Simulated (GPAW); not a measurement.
# 1T-SnSTe monolayer: work function by functional and basis, part 2 of 2

How far do functional and basis move the work function of 1T-SnSTe monolayer?

GPAW 26.7.0; GPAW, PAW setups; layer in a repeated cell with vacuum, relaxation of atoms and in-plane cell (the session's first sound run).

So far, upper work function (eV): step 3 (the slab's potential, PBE, GPAW) 5.51; step 4 (RPBE) 5.43; step 5 (revPBE) 5.42; step 6 (LDA) 5.75; step 7 (GPAW, PAW setups) 5.75.

**8. Self-consistent run: xc = "vdW-DF2"**

Level of this step: GPAW, PAW setups; slab in vacuum (GPAW).

The same geometry under vdW-DF2, to see how far the functional moves the levels against the vacuum (the van der Waals functionals take revPBE setups).

run.py

```python
import json
import numpy as np
from ase import Atoms
from gpaw import GPAW, PW

slab = Atoms(
    ['Te', 'Sn', 'S'],
    positions=[
        [1.94155, 1.12095, 8.00000],
        [-0.00000, 0.00000, 9.89546],
        [-0.00000, 2.24190, 11.31573]],
    cell=[[3.8831, -0.0, 0.0], [-1.94155, 3.36287, 0.0], [0.0, 0.0, 19.3157]],
    pbc=[True, True, False])

slab.calc = GPAW(mode=PW(400), xc='vdW-DF2', kpts={'size': (9, 9, 1), 'gamma': True},
                 occupations={'name': 'fermi-dirac', 'width': 0.05}, nbands='200%',
                 convergence={'density': 1e-05}, maxiter=200,
                 poissonsolver={'dipolelayer': 'xy'},
                 symmetry={'tolerance': 1e-3}, txt='slab.txt')
result = {}
energy = slab.get_potential_energy()
fermi = slab.calc.get_fermi_level()
v = slab.calc.get_electrostatic_potential().mean((0, 1)) - fermi
n = slab.calc.get_pseudo_density().mean((0, 1))
L = slab.cell[2, 2]
z = np.arange(len(v)) * L / len(v)
low, high = slab.positions[:, 2].min(), slab.positions[:, 2].max()
below, above = np.interp([low - 5.8, high + 5.8], z, v)
slopes = [np.interp(x, z, np.gradient(v, z)) for x in (low - 5.8, high + 5.8)]
eps = np.array([[slab.calc.get_eigenvalues(k, s) for k in range(len(slab.calc.get_ibz_k_points()))]
                for s in range(slab.calc.get_number_of_spins())]) - fermi
top, bottom = eps[eps < 0].max(), eps[eps > 0].min()
dipole = slab.get_dipole_moment()[2]
print(f'energy {energy:.4f} eV, Fermi level {fermi:.4f} eV, dipole {dipole:.5f} e A')
print(f'potential 5.8 A off the faces, from the Fermi level: lower {below:.4f} eV, upper {above:.4f} eV')
print(f'slope of the potential there: lower {slopes[0]:.5f}, upper {slopes[1]:.5f} eV/A')
print(f'nearest levels on the mesh: {top:.4f} and {bottom:.4f} eV')
print('magnetic moment', round(slab.get_magnetic_moment(), 3))
result.update(energy=energy, fermi=fermi, dipole=dipole, below=below, above=above, slopes=slopes, edges=[top, bottom],
              z=z.tolist(), v=v.tolist(), n=n.tolist(), positions=slab.positions.tolist(),
              forces=slab.get_forces(apply_constraint=False).tolist(), moments=slab.get_magnetic_moments().tolist())
json.dump(result, open('result.json', 'w'))
```

Launch:

```sh
OMP_NUM_THREADS=1 OPENBLAS_NUM_THREADS=1 python run.py
```

The log of the run:

```text
energy -241.0100 eV, Fermi level -1.8916 eV, dipole -0.05575 e A
potential 5.8 A off the faces, from the Fermi level: lower 5.1649 eV, upper 5.9331 eV
slope of the potential there: lower -0.00008, upper 0.00002 eV/A
nearest levels on the mesh: -0.2353 and 0.0453 eV
magnetic moment 0.0
```

The job ended after 35 s (1 thread of Arm Neoverse V2, shared host; peak memory 0.36 GiB).

This step gave:

| Quantity | Value |
| --- | --- |
| dipole along the normal | -0.05575 e·Å |
| levels nearest the Fermi level on the mesh | -0.2353, 0.04531 eV from the Fermi level |
| upper work function | 5.933 eV |
| lower work function | 5.165 eV |

The electrostatic potential energy of an electron (without an applied field's), less the Fermi level, planar mean by z:

```tsv
z (Å)	electrostatic potential energy of an electron (without an applied field's), less the Fermi level, planar mean (eV)
0	5.55
1	5.16
2	5.16
3	5.16
4	5.16
5	5.15
6	4.92
7	1.64
8	-16.3
9	-2.94
10	-14.2
11	-8.11
12	1.54
13	5.70
14	5.92
15	5.93
16	5.93
17	5.93
18	5.93
19	5.86
```

The upper face's work function is 5.933 eV, against 5.513 eV in the first plane-wave PBE run at this geometry.

**9. Real-space grid: mode = "fd"**

A real-space grid is a second complete basis, so it checks the plane-wave result.

Edit run.py of step 8 so:

```diff
@@ -3,3 +3,3 @@
 from ase import Atoms
-from gpaw import GPAW, PW
+from gpaw import GPAW
 
@@ -14,3 +14,3 @@
 
-slab.calc = GPAW(mode=PW(400), xc='vdW-DF2', kpts={'size': (9, 9, 1), 'gamma': True},
+slab.calc = GPAW(mode='fd', h=0.18, xc='PBE', kpts={'size': (9, 9, 1), 'gamma': True},
                  occupations={'name': 'fermi-dirac', 'width': 0.05}, nbands='200%',
```

The log of the run:

```text
energy -11.8144 eV, Fermi level -5.1637 eV, dipole -0.05021 e A
potential 5.8 A off the faces, from the Fermi level: lower 4.8162 eV, upper 5.5112 eV
slope of the potential there: lower -0.00001, upper 0.00000 eV/A
nearest levels on the mesh: -0.2200 and 0.0391 eV
magnetic moment 0.0
```

It took 1.7 min on 1 thread; peak memory 0.55 GiB.

Numbers from this step:

* dipole along the normal: -0.05021 e·Å
* levels nearest the Fermi level on the mesh: -0.2200, 0.03913 eV from the Fermi level
* upper work function: 5.511 eV
* lower work function: 4.816 eV

The upper face's work function is 5.511 eV, against 5.513 eV in the first plane-wave PBE run at this geometry.

**10. Atomic orbitals: mode = "lcao"**

Atom-centred orbitals end a few angstrom from the surface, which tests how much the density's tail matters.

Edit run.py of step 9 so:

```diff
@@ -14,4 +14,4 @@
 
-slab.calc = GPAW(mode='fd', h=0.18, xc='PBE', kpts={'size': (9, 9, 1), 'gamma': True},
-                 occupations={'name': 'fermi-dirac', 'width': 0.05}, nbands='200%',
+slab.calc = GPAW(mode='lcao', basis='dzp', h=0.18, xc='PBE', kpts={'size': (9, 9, 1), 'gamma': True},
+                 occupations={'name': 'fermi-dirac', 'width': 0.05}, nbands='120%',
                  convergence={'density': 1e-05}, maxiter=200,
```

The log of the run:

```text
energy -10.8288 eV, Fermi level -5.0450 eV, dipole -0.04961 e A
potential 5.8 A off the faces, from the Fermi level: lower 4.7018 eV, upper 5.3883 eV
slope of the potential there: lower 0.00000, upper 0.00000 eV/A
nearest levels on the mesh: -0.1886 and 0.0350 eV
magnetic moment 0.0
```

Wall time 22 s (1 thread); peak memory 0.29 GiB.

This step gave:

```
dipole along the normal                    : -0.04961 e·Å
levels nearest the Fermi level on the mesh : -0.1886, 0.03502 eV from the Fermi level
upper work function                        : 5.388 eV
lower work function                        : 4.702 eV
```

Table of electrostatic potential energy of an electron (without an applied field's), less the Fermi level, planar mean by z:

```tsv
z (Å)	electrostatic potential energy of an electron (without an applied field's), less the Fermi level, planar mean (eV)
0	5.05
1	4.70
2	4.70
3	4.70
4	4.70
5	4.70
6	4.59
7	1.58
8	-16.4
9	-2.95
10	-14.2
11	-8.25
12	1.33
13	5.28
14	5.39
15	5.39
16	5.39
17	5.39
18	5.39
19	5.39
```

The upper face's work function is 5.388 eV, against 5.513 eV in the first plane-wave PBE run at this geometry.

**11. Cost and result by level**

Times are for 1 thread of Arm Neoverse V2, shared host. The runs compared:

```tsv
no.	run	upper work function (eV)	lower work function (eV)	time	memory (GiB)
1	pw	5.513	4.815	25 s	0.2
2	RPBE	5.426	4.714	25 s	0.2
3	revPBE	5.421	4.719	25 s	0.2
4	LDA	5.748	5.087	24 s	0.2
5	optPBE vdW	5.748	5.024	34 s	0.36
6	vdW DF2	5.933	5.165	35 s	0.36
7	fd	5.511	4.816	1.7 min	0.55
8	lcao	5.388	4.702	22 s	0.29
```

**12. Side by side**

Results and costs are gathered.

This step: comparison of work functions, dipole and cost (GPAW 26.7.0).

Ladder, by row:

```tsv
step	code	work function, upper (eV)	work function, lower (eV)	dipole (e Å)	wall time (s)	peak memory (GiB)	threads
pw	GPAW	5.513	4.815	-0.05068	24.85	0.2	1
RPBE	GPAW	5.426	4.714	-0.05167	25.29	0.2	1
revPBE	GPAW	5.421	4.719	-0.05102	25.31	0.2	1
LDA	GPAW	5.748	5.087	-0.04806	24.15	0.2	1
optPBE-vdW	GPAW	5.748	5.024	-0.05255	33.59	0.36	1
vdW-DF2	GPAW	5.933	5.165	-0.05575	35.13	0.36	1
fd	GPAW	5.511	4.816	-0.05021	101.5	0.55	1
lcao	GPAW	5.388	4.702	-0.04961	22.48	0.29	1
```

**13. Summary of results**

```yaml
work_function_upper_and_lower_face: 5.513 and 4.815 eV
dipole_along_the_normal: -0.0507 e Å
```

**Reading.** With plane waves and PBE the work function is 5.51 eV on the upper face and 4.82 eV on the lower. The two faces differ by 0.70 eV, the step that the slab's dipole makes (e p/(ε0 A) gives 0.70 eV), so the dipole layer is needed. Over the sound runs of the table the upper face's work function spans 5.388 (lcao) to 5.933 eV (vdW-DF2). Atomic orbitals miss the plane-wave value by -0.12 eV, since they describe the tail of the density in the vacuum poorly. The starting lattice was a guess from atomic radii; the relaxation moved it by 4 %. The relaxation of atoms and cell ran in a fully periodic cell without the dipole layer, so the atoms of this polar layer felt a small spurious field. The layer's cell and atoms come from the relaxation; spin-orbit coupling and temperature are left out.

[Logs are printed without paths, hosts, clocks, repeated set-up lines and the standing remarks that a program may print on its own settings, such as how far it seeks lower states.]

[Hosts, paths, dates, database ids (printed as entryN), source tags and the programs' standing remarks are cut or masked in the printed files.]
